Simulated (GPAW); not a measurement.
## Pd L₃-edge XANES of Pd (Palladium, Fm-3m)

Aim: the near-edge shape at the Pd L₃ edge of Pd (Palladium, Fm-3m), and what the core hole does to it.

Program: GPAW 26.7.0. Level of theory: X-ray absorption from dipole matrix elements to empty bands, plane-wave PAW LDA. Results are calculated unless marked as measured.

## 1. Starting point

It takes space group Fm-3m (No. 225, cubic). The conventional cell has a = 3.893 Å, b = 3.893 Å, c = 3.893 Å, α = 90.00°, β = 90.00°, γ = 90.00°. Pd has 12 Pd at 2.75 Å nearest.

## 2. Ground state of the crystal

The ground state comes first: it tells whether the system has a gap, which decides how the excited electron is treated.

scf.py reads:

```python
import numpy as np
from ase import Atoms
from ase.parallel import parprint, paropen
from gpaw import GPAW, PW, FermiDirac, Mixer, MixerDif, setup_paths
from gpaw.test import gen
setup_paths.insert(0, '.')
gen('Pd', name='nch2p', xcname='LDA', corehole=(2, 1, 0), write_xml=True)
from gpaw.mpi import world
world.barrier()

atoms = Atoms('Pd',
    cell=[[0, 1.9465, 1.9465],
     [1.9465, 0, 1.9465],
     [1.9465, 1.9465, 0]],
    scaled_positions=[[0, 0, 0]],
    pbc=True)
atoms.calc = calc = GPAW(legacy_gpaw=True, mode=PW(430), xc='LDA', setups={0: 'nch2p'},
    kpts={'size': (11, 11, 11), 'gamma': True}, occupations=FermiDirac(0.05),
    charge=0, mixer=Mixer(0.1, 5, 50), maxiter=150,
    convergence={'density': 0.0001}, txt='scf.txt')
energy = atoms.get_potential_energy() + calc.get_reference_energy()
ef = calc.get_fermi_level()
out = dict(energy=energy, fermi=ef, forces=atoms.get_forces().tolist())
parprint(f'all-electron energy {energy:.4f} eV, Fermi level {ef:.4f} eV')
ev = np.array([[calc.get_eigenvalues(k, s) for k in range(len(calc.get_ibz_k_points()))] for s in range(calc.get_number_of_spins())])
out['homo'], out['lumo'], out['counts'] = ev[ev < ef].max(), ev[ev > ef].min(), sorted(set((ev < ef).sum((0, 2)).tolist()))
out['filled'] = (ev[:, 0] < ef).sum(1).tolist()
import json
with paropen('out.json', 'w') as f:
    json.dump(out, f)
```

On the command line:

```sh
$ OMP_NUM_THREADS=1 mpirun -n 4 gpaw python scf.py
```

Numbers of over 12 decimals in the logs are rounded to 6 here.

The log of the run:

```text
Input parameters:
  convergence: {density: 0.0001}
  kpts: {gamma: True,
         size: (11, 11, 11)}
  maxiter: 150
  mixer: {backend: pulay,
          beta: 0.1,
          method: separate,
          nmaxold: 5,
          weight: 50}
  mode: {ecut: 430.0,
         name: pw}
  occupations: {fixmagmom: False,
                name: fermi-dirac,
                width: 0.05}
  setups: {0: nch2p}

Initialize ...

[... PAW data sets ...]

Reference energy: -137098.078098  # eV

Spin-paired calculation

[... convergence settings ...]
Symmetries present (total): 48
  [... symmetry matrices ...]

1331 k-points: 11 x 11 x 11 Monkhorst-Pack grid
56 k-points in the irreducible part of the Brillouin zone
       k-points in crystal coordinates                weights
   0:     0.00000000    0.00000000    0.00000000          1/1331
   1:     0.09090909    0.09090909    0.00000000          6/1331
   2:     0.09090909    0.09090909    0.09090909          8/1331
   3:     0.18181818    0.09090909    0.09090909         12/1331
   4:     0.18181818    0.18181818    0.00000000          6/1331
   5:     0.18181818    0.18181818    0.09090909         24/1331
   6:     0.18181818    0.18181818    0.18181818          8/1331
   7:     0.27272727    0.18181818    0.09090909         24/1331
   8:     0.27272727    0.18181818    0.18181818         24/1331
   9:     0.27272727    0.27272727    0.00000000          6/1331
          ...
  55:     0.45454545    0.45454545    0.45454545          8/1331

Wave functions: Plane wave expansion
  Cutoff energy: 430.000 eV
  Number of coefficients (min, max): 288, 307
  Pulay-stress correction: 0.000000 eV/Ang^3 (de/decut=0.000000)
  Using FFTW library
  Wavefunction extrapolation:
    Improved wavefunction reuse through dual PAW basis

Occupation numbers: Fermi-Dirac:
  width: 0.0500  # eV

Eigensolver
   Davidson(niter=2)

Densities:
  Coarse grid: 14*14*14 grid
  Fine grid: 28*28*28 grid
  Total Charge: 0.000000

Density mixing:
  Method: separate
  Backend: pulay
  Linear mixing parameter: 0.1
  old densities: 5
  Width of damping distribution: 1.1
  Damping of long wavelength oscillations: 50

[... Hamiltonian set-up ...]
Number of atoms: 1
Number of atomic orbitals: 12
Number of bands in calculation: 12
Number of valence electrons: 16
Bands to converge: occupied

... initialized

Initializing position-dependent things.

Density initialized from atomic densities
Creating initial wave functions:
  12 bands from LCAO basis set

       Pd

Atomic positions and initial magnetic moments

Positions:
   0 Pd     0.000000    0.000000    0.000000    ( 0.0000,  0.0000,  0.0000)

Unit cell:
           periodic     x           y           z      points  spacing
  1. axis:    yes    0.000000    1.946500    1.946500    14     0.1605
  2. axis:    yes    1.946500    0.000000    1.946500    14     0.1605
  3. axis:    yes    1.946500    1.946500    0.000000    14     0.1605

  Lengths:   2.752767   2.752767   2.752767
  Angles:   60.000000  60.000000  60.000000

Effective grid spacing dv^(1/3) = 0.1752

iter:   1    -6.386385
iter:   2    -5.853503   -1.47  -1.21
iter:   3    -5.236194   -0.82  -1.31
iter:   4    -5.400039   -1.78  -2.07
iter:   5    -5.171699   -1.65  -1.69
iter:   6    -5.170520   -3.56  -2.51
iter:   7    -5.170574c  -4.29  -3.23
iter:   8    -5.170545c  -4.92  -3.55
iter:   9    -5.170543c  -5.31  -3.67
iter:  10    -5.170538c  -6.43  -4.08c
iter:  11    -5.170532c  -6.29  -4.31c
iter:  12    -5.170535c  -7.14  -4.17c
iter:  13    -5.170535c  -8.17c -5.37c

Converged after 13 iterations.

Dipole moment: (0.000000, 0.000000, 0.000000) |e|*Ang

Energy contributions relative to reference atoms: (reference = -137098.078098)

Kinetic:         -4.549193
Potential:       -0.053924
External:        +0.000000
XC:              -0.367306
Entropy (-ST):   -0.021651
Local:           -0.189287
SIC:             +0.000000
--------------------------
Free energy:     -5.181360
Extrapolated:    -5.170535

Showing only first 2 kpts
 Kpt  Band  Eigenvalues  Occupancy
  0     6      6.31235    2.00000
  0     7      7.95525    2.00000
  0     8      7.95525    2.00000
  0     9     31.54908    0.00000

  1     6      6.49516    2.00000
  1     7      7.73206    2.00000
  1     8      8.04178    2.00000
  1     9     27.00632    0.00000

Fermi level: 9.20482

No gap
No difference between direct/indirect transitions

Forces in eV/Ang:
  0 Pd    0.00000    0.00000   -0.00000
Scalar-relativistic atomic LDA calculation for Pd (Palladium, Z=46)
Core hole in 2p state (2p occupation: 6.0)
600 radial gridpoints.
|------------------------------------------------|
|------------------------------------------------|
[... the atom generator's iteration count ...]

Energy contributions:
-------------------------
Kinetic:    +5219.350603
XC:          -139.064266
Potential: -10118.547820
-------------------------
Total:      -5038.261483

state      eigenvalue         ekin         rmax
-----------------------------------------------
1s^2.0 :  -885.714847  1123.525566        0.021
2s^2.0 :  -129.403722   230.760054        0.117
2p^6.0 :  -116.220102   221.001669        0.093
3s^2.0 :   -23.311760    63.446738        0.342
3p^6.0 :   -18.958065    58.968997        0.335
3d^10.0:   -11.979024    53.022437        0.282
4s^2.0 :    -3.135499    15.783336        0.850
4p^6.0 :    -1.887839    12.966057        0.909
4d^10.0:    -0.158303     6.447451        1.100
5p^0.0 :    -0.013094     0.359513        4.109
5s^0.0 :    -0.132445     1.206553        2.657
-----------------------------------------------
(units: Bohr and Hartree)

Generating PAW setup
Kinetic energy of the core from tauc = 5197.126256092365
Cutoffs:
rc(s)=2.320
rc(p)=2.570
rc(d)=2.320
rc(vbar)=2.300
rc(comp)=2.250
rc(nct)=2.570

Kinetic energy of the core states: 5077.079754
Charge: 0.0
Core electrons: 30.0
Valence electrons: 16.0
Pseudo-core charge: 0.075350
Shape function alpha=1.975
Pseudo-electron charge 5.689187
state    eigenvalue         norm
--------------------------------
5s(0) :    -0.132445     1.011511
*s    :     0.867555
4p(6) :    -1.887839     0.106328
5p(0) :    -0.013094     0.999271
4d(10):    -0.158303     0.497587
*d    :     0.841697
--------------------------------

Diagonalizing with gridspacing h=0.050

state   all-electron     PAW
-------------------------------
5s:      -0.132445    -0.132631
4p:      -1.887839    -1.888259
4d:      -0.158303    -0.159049
*f:                    0.072864
-------------------------------
all-electron energy -137103.2486 eV, Fermi level 9.2048 eV
```

Run time: 10 s. Hardware: 4 MPI ranks of Arm Neoverse N1, shared host; peak memory 0.15 GiB; 40 s of CPU time.

The mesh shows no gap, so the system is treated as a metal and the core electron is put at the Fermi level (neutral cell).

## 3. Spectrum without a core hole, Pd atom 1

This cheap baseline ignores the attraction of the hole: it shows the absorber's empty states as they are in the ground state. The data set with a hole of occupation 0 only carries the core orbital.

The absorber has 12 Pd at 2.75 Å (cuboctahedral, site symmetry m-3m).

xas.py reads:

```python
import numpy as np
from ase import Atoms
from ase.parallel import parprint, paropen
from gpaw import GPAW, PW, FermiDirac, Mixer, MixerDif, setup_paths
from gpaw.test import gen
setup_paths.insert(0, '.')
gen('Pd', name='nch2p', xcname='LDA', corehole=(2, 1, 0), write_xml=True)
from gpaw.mpi import world
world.barrier()

atoms = Atoms('Pd',
    cell=[[0, 1.9465, 1.9465],
     [1.9465, 0, 1.9465],
     [1.9465, 1.9465, 0]],
    scaled_positions=[[0, 0, 0]],
    pbc=True)
atoms.calc = calc = GPAW(legacy_gpaw=True, mode=PW(430), xc='LDA', setups={0: 'nch2p'},
    kpts={'size': (15, 15, 15), 'gamma': True}, occupations=FermiDirac(0.1),
    charge=0, mixer=Mixer(0.1, 5, 50), maxiter=150,
    convergence={'density': 0.0001}, txt='scf.txt')
energy = atoms.get_potential_energy() + calc.get_reference_energy()
ef = calc.get_fermi_level()
out = dict(energy=energy, fermi=ef, forces=atoms.get_forces().tolist())
parprint(f'all-electron energy {energy:.4f} eV, Fermi level {ef:.4f} eV')
ev = np.array([[calc.get_eigenvalues(k, s) for k in range(len(calc.get_ibz_k_points()))] for s in range(calc.get_number_of_spins())])
out['homo'], out['lumo'], out['counts'] = ev[ev < ef].max(), ev[ev > ef].min(), sorted(set((ev < ef).sum((0, 2)).tolist()))
out['filled'] = (ev[:, 0] < ef).sum(1).tolist()

from ase.units import Ha
from gpaw.xas import dipole_matrix_elements
nb = int(calc.get_number_of_electrons() / 2) + 17
top = nb
nscf = calc.fixed_density(kpts={'size': (11, 11, 11), 'gamma': True},
    convergence={'eigenstates': 1.0}, txt='nscf.txt')
nscf.diagonalize_full_hamiltonian(nbands=nb)
cell = atoms.cell.array
ops = [cell.T @ U.T @ np.linalg.inv(cell.T) for U in nscf.wfs.kd.symmetry.op_scc]
E = np.arange(-25, 34, 0.1)
fwhm = np.interp(E, [4, 25], [2.25, 3.5])
Y, X, zero, highest = 0, 0, 1e9, 1e9
for spin in range(nscf.get_number_of_spins()):
    wfs = nscf.wfs
    A = dipole_matrix_elements(wfs.setups[0])
    eps = np.zeros((wfs.kd.nibzkpts, nb))
    d = np.zeros((3, A.shape[1], wfs.kd.nibzkpts, nb), complex)
    for kpt in wfs.kpt_u:
        if kpt.s == spin and 0 in kpt.P_ani:
            eps[kpt.k] = kpt.eps_n * Ha
            d[:, :, kpt.k] = (kpt.weight * wfs.nspins / 2) ** 0.5 * np.inner(A, kpt.P_ani[0])
    world.sum(eps)
    world.sum(d)
    T = np.einsum('amkn,bmkn->abkn', d, d.conj()).real
    T = sum(np.einsum('ai,ijkn,bj->abkn', R, T, R) for R in ops) / len(ops)
    empty = eps > ef
    zero, highest = min(zero, eps[empty].min()), min(highest, eps[:, top - 1].min())
    lines = [(eps, T, empty)] if spin == 0 else lines + [(eps, T, empty)]
for eps, T, empty in lines:
    f = np.einsum('aakn->akn', T).reshape(3, -1)
    x = eps.ravel() - zero
    w = np.interp(x, E, fwhm) / 2.35482
    g = np.exp(-0.5 * ((E[:, None] - x) / w) ** 2) / (w * (2 * np.pi) ** 0.5)
    Y = Y + (f * empty.ravel()) @ g.T
    X = X + (f * ~empty.ravel()) @ g.T
out.update(E=E.round(2).tolist(), xas=Y.tolist(), xes=X.tolist(), zero=zero, valid=highest - zero, nk=len(eps), nb=nb)
for i in range(0, len(E), 10):
    parprint(f'{E[i]:7.2f}', *(f'{v:10.3e}' for v in Y[:, i]))
import json
with paropen('out.json', 'w') as f:
    json.dump(out, f)
```

On the command line:

```sh
$ OMP_NUM_THREADS=1 mpirun -n 4 gpaw python xas.py
```

The log of the run:

```text
Input parameters:
  convergence: {density: 0.0001}
  kpts: {gamma: True,
         size: (15, 15, 15)}
  maxiter: 150
  mixer: {backend: pulay,
          beta: 0.1,
          method: separate,
          nmaxold: 5,
          weight: 50}
  mode: {ecut: 430.0,
         name: pw}
  occupations: {fixmagmom: False,
                name: fermi-dirac,
                width: 0.1}
  setups: {0: nch2p}

Initialize ...

[...]
*d    :     0.841697
--------------------------------

Diagonalizing with gridspacing h=0.050

state   all-electron     PAW
-------------------------------
5s:      -0.132445    -0.132631
4p:      -1.887839    -1.888259
4d:      -0.158303    -0.159049
*f:                    0.072864
-------------------------------
all-electron energy -137103.2736 eV, Fermi level 9.1980 eV
[...]
32.00  4.044e-06  4.044e-06  4.044e-06
  33.00  3.488e-06  3.488e-06  3.488e-06
[key lines of the parts left out:]
Converged after 12 iterations.
Dipole moment: (-0.000000, -0.000000, -0.000000) |e|*Ang
Free energy:     -5.225637
Fermi level: 9.19796
```

Elapsed: 15 s, on 4 MPI ranks; peak memory 0.17 GiB; 61 s of CPU time.

The Pd L₃ spectrum, Pd atom 1, no core hole (energy from the lowest empty level; intensity scaled to a mean of 1 over the first 20 eV):

| E (eV) | intensity |
| --- | --- |
| -2.0 | 0.15 |
| -1.5 | 0.41 |
| -1.0 | 0.87 |
| -0.5 | 1.44 |
| 0.0 | 1.87 |
| 0.5 | 1.98 |
| 1.0 | 1.80 |
| 1.5 | 1.51 |
| 2.0 | 1.25 |
| 2.5 | 1.08 |
| 3.0 | 0.98 |
| 3.5 | 0.92 |
| 4.0 | 0.84 |
| 4.5 | 0.76 |
| 5.0 | 0.69 |
| 5.5 | 0.65 |
| 6.0 | 0.65 |
| 6.5 | 0.69 |
| 7.0 | 0.76 |
| 7.5 | 0.83 |
| 8.0 | 0.87 |
| 8.5 | 0.86 |
| 9.0 | 0.84 |
| 9.5 | 0.84 |
| 10.0 | 0.87 |
| 10.5 | 0.93 |
| 11.0 | 1.00 |
| 11.5 | 1.06 |
| 12.0 | 1.10 |
| 12.5 | 1.11 |
| 13.0 | 1.12 |
| 13.5 | 1.12 |
| 14.0 | 1.12 |
| 14.5 | 1.12 |
| 15.0 | 1.12 |
| 15.5 | 1.11 |
| 16.0 | 1.08 |
| 16.5 | 1.04 |
| 17.0 | 0.99 |
| 17.5 | 0.91 |
| 18.0 | 0.84 |
| 18.5 | 0.79 |
| 19.0 | 0.76 |
| 19.5 | 0.78 |
| 20.0 | 0.83 |
| 20.5 | 0.90 |
| 21.0 | 0.96 |
| 21.5 | 0.98 |
| 22.0 | 0.96 |
| 22.5 | 0.90 |
| 23.0 | 0.81 |
| 23.5 | 0.73 |
| 24.0 | 0.67 |
| 24.5 | 0.66 |
| 25.0 | 0.70 |
| 25.5 | 0.78 |
| 26.0 | 0.90 |
| 26.5 | 1.02 |
| 27.0 | 1.13 |
| 27.5 | 1.22 |
| 28.0 | 1.27 |
| 28.5 | 1.28 |
| 29.0 | 1.27 |
| 29.5 | 1.21 |
| 30.0 | 1.14 |
| 30.5 | 1.04 |
| 31.0 | 0.94 |
| 31.5 | 0.85 |
| 32.0 | 0.77 |

Main maxima below 30 eV (height): 0.4 eV (1.99), 14.4 eV (1.12), 21.6 eV (0.98) and 28.4 eV (1.28). At an L edge the dipole rule selects empty d (and weakly s) states on the absorber, and the strong line at the onset measures the empty part of its d band.

The same matrix elements for filled bands give the Pd L₃ emission of Pd atom 1 (ground-state approximation; energy from the lowest empty level, largest value 1):

```
E (eV)  emission
-24.00      0.00
-23.25      0.00
-22.50      0.00
-21.75      0.00
-21.00      0.00
-20.25      0.00
-19.50      0.00
-18.75      0.00
-18.00      0.00
-17.25      0.00
-16.50      0.00
-15.75      0.00
-15.00      0.00
-14.25      0.00
-13.50      0.00
-12.75      0.00
-12.00      0.00
-11.25      0.00
-10.50      0.00
 -9.75      0.00
 -9.00      0.00
 -8.25      0.00
 -7.50      0.01
 -6.75      0.04
 -6.00      0.14
 -5.25      0.34
 -4.50      0.56
 -3.75      0.75
 -3.00      0.90
 -2.25      0.99
 -1.50      0.99
 -0.75      0.88
  0.00      0.61
  0.75      0.28
  1.50      0.08
  2.25      0.01
  3.00      0.00
```

Emission maxima: -1.8 eV (1.00).

## 4. Supercell without a hole, the energy reference

The photon energy needs a difference of total energies, so the cell and mesh of the coming hole run are first run without a hole.

scf.py, as its differences from that of step 2:

```diff
@@ -10,10 +10,25 @@
 
-atoms = Atoms('Pd',
-    cell=[[0, 1.9465, 1.9465],
-     [1.9465, 0, 1.9465],
-     [1.9465, 1.9465, 0]],
-    scaled_positions=[[0, 0, 0]],
+atoms = Atoms('Pd16',
+    cell=[[3.893, -3.893, -3.893],
+     [3.893, 3.893, 3.893],
+     [3.893, -3.893, 3.893]],
+    scaled_positions=[[0, 0, 0],
+     [0, 0.25, 0.25],
+     [0.25, 0, 0.25],
+     [0.25, 0.75, 0],
+     [0, 0.5, 0.5],
+     [0.5, 0.5, 0],
+     [0.25, 0.25, 0.5],
+     [0, 0.75, 0.75],
+     [0.75, 0.25, 0],
+     [0.5, 0, 0.5],
+     [0.5, 0.75, 0.25],
+     [0.25, 0.5, 0.75],
+     [0.75, 0.5, 0.25],
+     [0.5, 0.25, 0.75],
+     [0.75, 0, 0.75],
+     [0.75, 0.75, 0.5]],
     pbc=True)
 atoms.calc = calc = GPAW(legacy_gpaw=True, mode=PW(430), xc='LDA', setups={0: 'nch2p'},
-    kpts={'size': (11, 11, 11), 'gamma': True}, occupations=FermiDirac(0.05),
+    kpts={'size': (5, 5, 5), 'gamma': True}, occupations=FermiDirac(0.1),
     charge=0, mixer=Mixer(0.1, 5, 50), maxiter=150,
```

On the command line:

```sh
$ OMP_NUM_THREADS=1 mpirun -n 4 gpaw python scf.py
```

The log of the run:

```text
Input parameters:
  convergence: {density: 0.0001}
  kpts: {gamma: True,
         size: (5, 5, 5)}
  maxiter: 150
  mixer: {backend: pulay,
          beta: 0.1,
          method: separate,
          nmaxold: 5,
          weight: 50}
  mode: {ecut: 430.0,
         name: pw}
  occupations: {fixmagmom: False,
                name: fermi-dirac,
                width: 0.1}
  setups: {0: nch2p}

Initialize ...

[...]
*s    :     0.867555
4p(6) :    -1.887839     0.106328
5p(0) :    -0.013094     0.999271
4d(10):    -0.158303     0.497587
*d    :     0.841697
--------------------------------

Diagonalizing with gridspacing h=0.050

state   all-electron     PAW
-------------------------------
5s:      -0.132445    -0.132631
4p:      -1.887839    -1.888259
4d:      -0.158303    -0.159049
*f:                    0.072864
-------------------------------
all-electron energy -2193652.3119 eV, Fermi level 9.1903 eV
[key lines of the parts left out:]
Converged after 16 iterations.
Dipole moment: (-0.000000, 0.000000, -0.000000) |e|*Ang
Free energy:    -83.568973
Fermi level: 9.19034
```

Wall time 3.2 min (4 MPI ranks); peak memory 0.31 GiB.

Reference energy: -2193652.312 eV with the cores included.

(Part 1 of 2 ends here.)

[Banner, clock and machine lines of the logs are left out without a mark of their own.]

[Logs are printed without paths, hosts, clocks, repeated set-up lines and the standing remarks that a program may print on its own settings, such as how far it seeks lower states.]

[Hosts, paths, dates, database ids (printed as entryN), source tags and the programs' standing remarks are cut or masked in the printed files.]

[Lists of maxima count a maximum above −3 eV only where it reaches 4 % of the highest in the window and stands out from its surroundings by 2 % of it (1.5 % where it reaches 55 %); shoulders and weaker maxima are passed over, and of the rest the first, up to two pre-edge ones and the few strongest are named.]
